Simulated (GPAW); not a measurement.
**STM contrast on V2NOS MXene monolayer**

Aim: Tersoff-Hamann images of V2NOS MXene monolayer at several biases.

Main program and level: GPAW 26.7.0; GPAW, PAW setups; layer in a repeated cell with vacuum, relaxation of atoms and in-plane cell, in the first sound run; inputs show where later runs differ.

This is a report of a sequence of runs, with most program output left out.

### 1. Starting point

The cell holds 5 atoms: 1 S, 2 V, 1 N and 1 O. Its edges and angles: a = 2.941 Å, b = 2.941 Å, c = 21.180 Å, α = 90.0°, β = 90.0°, γ = 120.0°. Vacuum lies along c.

### 2. Relaxation

The atoms are relaxed first, since the surface dipole, and with it the work function, follows the positions of the outer layers.

The input, run.py:

```python
import json
import numpy as np
from ase import Atoms
from ase.filters import FrechetCellFilter
from ase.optimize import BFGS
from gpaw import GPAW, PW

slab = Atoms(
    ['S', 'V', 'N', 'V', 'O'],
    positions=[
        [-0.00000, 1.69779, 8.00000],
        [1.47033, 0.84889, 9.73432],
        [0.00000, 0.00000, 10.89462],
        [-0.00000, 1.69779, 12.05492],
        [1.47033, 0.84889, 13.18048]],
    cell=[[2.94065, 0.0, 0.0], [-1.47033, 2.54668, 0.0], [0.0, 0.0, 21.1805]],
    pbc=[True, True, True],
    magmoms=[0.0, 2.0, 0.0, 2.0, 0.0])

slab.calc = GPAW(mode=PW(600), xc='PBE', kpts={'size': (12, 12, 1), 'gamma': True},
                 occupations={'name': 'fermi-dirac', 'width': 0.05}, nbands='160%',
                 convergence={'density': 1e-05}, maxiter=200,
                 symmetry={'tolerance': 1e-3}, txt='slab.txt')
result = {}
# The in-plane cell is free; stress needs a cell that repeats along all three vectors
path = []
opt = BFGS(FrechetCellFilter(slab, mask=[1, 1, 0, 0, 0, 1]), maxstep=0.2)
opt.attach(lambda: path.append((slab.get_potential_energy(), slab.positions.tolist(), slab.get_forces().tolist())))
result['relaxed'] = bool(opt.run(fmax=0.02, steps=45))
result['path'] = path
result['cell'] = slab.cell.tolist()
print('in-plane lattice', slab.cell.cellpar().round(4)[[0, 1, 5]])
energy = slab.get_potential_energy()
fermi = slab.calc.get_fermi_level()
v = slab.calc.get_electrostatic_potential().mean((0, 1)) - fermi
n = slab.calc.get_pseudo_density().mean((0, 1))
L = slab.cell[2, 2]
z = np.arange(len(v)) * L / len(v)
low, high = slab.positions[:, 2].min(), slab.positions[:, 2].max()
below, above = np.interp([low - 5.8, high + 5.8], z, v)
slopes = [np.interp(x, z, np.gradient(v, z)) for x in (low - 5.8, high + 5.8)]
eps = np.array([[slab.calc.get_eigenvalues(k, s) for k in range(len(slab.calc.get_ibz_k_points()))]
                for s in range(slab.calc.get_number_of_spins())]) - fermi
top, bottom = eps[eps < 0].max(), eps[eps > 0].min()
dipole = slab.get_dipole_moment()[2]
print(f'energy {energy:.4f} eV, Fermi level {fermi:.4f} eV, dipole {dipole:.5f} e A')
print(f'potential 5.8 A off the faces, from the Fermi level: lower {below:.4f} eV, upper {above:.4f} eV')
print(f'slope of the potential there: lower {slopes[0]:.5f}, upper {slopes[1]:.5f} eV/A')
print(f'nearest levels on the mesh: {top:.4f} and {bottom:.4f} eV')
print('magnetic moment', round(slab.get_magnetic_moment(), 3))
result.update(energy=energy, fermi=fermi, dipole=dipole, below=below, above=above, slopes=slopes, edges=[top, bottom],
              z=z.tolist(), v=v.tolist(), n=n.tolist(), positions=slab.positions.tolist(),
              forces=slab.get_forces(apply_constraint=False).tolist(), moments=slab.get_magnetic_moments().tolist())
json.dump(result, open('result.json', 'w'))
```

Command:

```sh
> OMP_NUM_THREADS=1 OPENBLAS_NUM_THREADS=1 python run.py
```

Elapsed: 49 min, on 1 thread of Arm Neoverse V2, shared host; peak memory 0.61 GiB.

Numbers from this step:

- dipole along the normal: -0.06937 e·Å
- levels nearest the Fermi level on the mesh: -0.002449, 0.04944 eV from the Fermi level
- sum of the site moments: 0 μB

The electrostatic potential energy of an electron (without an applied field's), less the Fermi level, planar mean oscillates, so the rows of the table below give means over windows of 1 Å about each position, cut where the curve ends. Its maxima inside the range that stand out by 2 % of the span (Å: eV): 8.9: -5.02, 10.4: -9.34, 11.3: -8.92, 12.6: -10.2. Its minima: 8.2: -22.4, 9.8: -18.1, 10.9: -15.5, 12.0: -18.2, 13.0: -12.5.

The electrostatic potential energy of an electron (without an applied field's), less the Fermi level, planar mean by z; means over each step:

```
z (Å)  electrostatic potential energy of an electron (without an applied field's), less the Fermi level, planar mean (eV)
    0                                                                                                                5.75
    1                                                                                                                5.69
    2                                                                                                                5.61
    3                                                                                                                5.53
    4                                                                                                                5.46
    5                                                                                                                5.37
    6                                                                                                                5.21
    7                                                                                                                3.07
    8                                                                                                               -14.7
    9                                                                                                               -8.21
   10                                                                                                               -14.3
   11                                                                                                               -11.8
   12                                                                                                               -15.0
   13                                                                                                               -8.31
   14                                                                                                                5.08
   15                                                                                                                6.22
   16                                                                                                                6.17
   17                                                                                                                6.09
   18                                                                                                                6.02
   19                                                                                                                5.94
   20                                                                                                                5.86
   21                                                                                                                5.80
```

Table of pseudo valence density, planar mean by z:

```
z (Å)  pseudo valence density, planar mean (e/Å³)
  5.0                                      1.4e-4
  5.5                                      6.8e-4
  6.0                                     0.00329
  6.5                                      0.0169
  7.0                                      0.0850
  7.5                                       0.315
  8.0                                       0.455
  8.5                                       0.544
  9.0                                       0.446
  9.5                                        1.30
 10.0                                        1.55
 10.5                                       0.724
 11.0                                       0.791
 11.5                                       0.756
 12.0                                        1.99
 12.5                                       0.967
 13.0                                       0.984
 13.5                                       0.397
 14.0                                      0.0596
 14.5                                     0.00854
 15.0                                     0.00132
 15.5                                      2.3e-4
 16.0                                      4.0e-5
```

The relaxation lowered the energy of the cell by 0.270 eV (energies extrapolated to zero smearing; the optimiser's log prints free energies). The largest force left on a free atom is 0.016 eV/Å.

[end of part 1 of 2]

[Logs are printed without paths, hosts, clocks, repeated set-up lines and the standing remarks that a program may print on its own settings, such as how far it seeks lower states.]

[Hosts, paths, dates, database ids (printed as entryN), source tags and the programs' standing remarks are cut or masked in the printed files.]
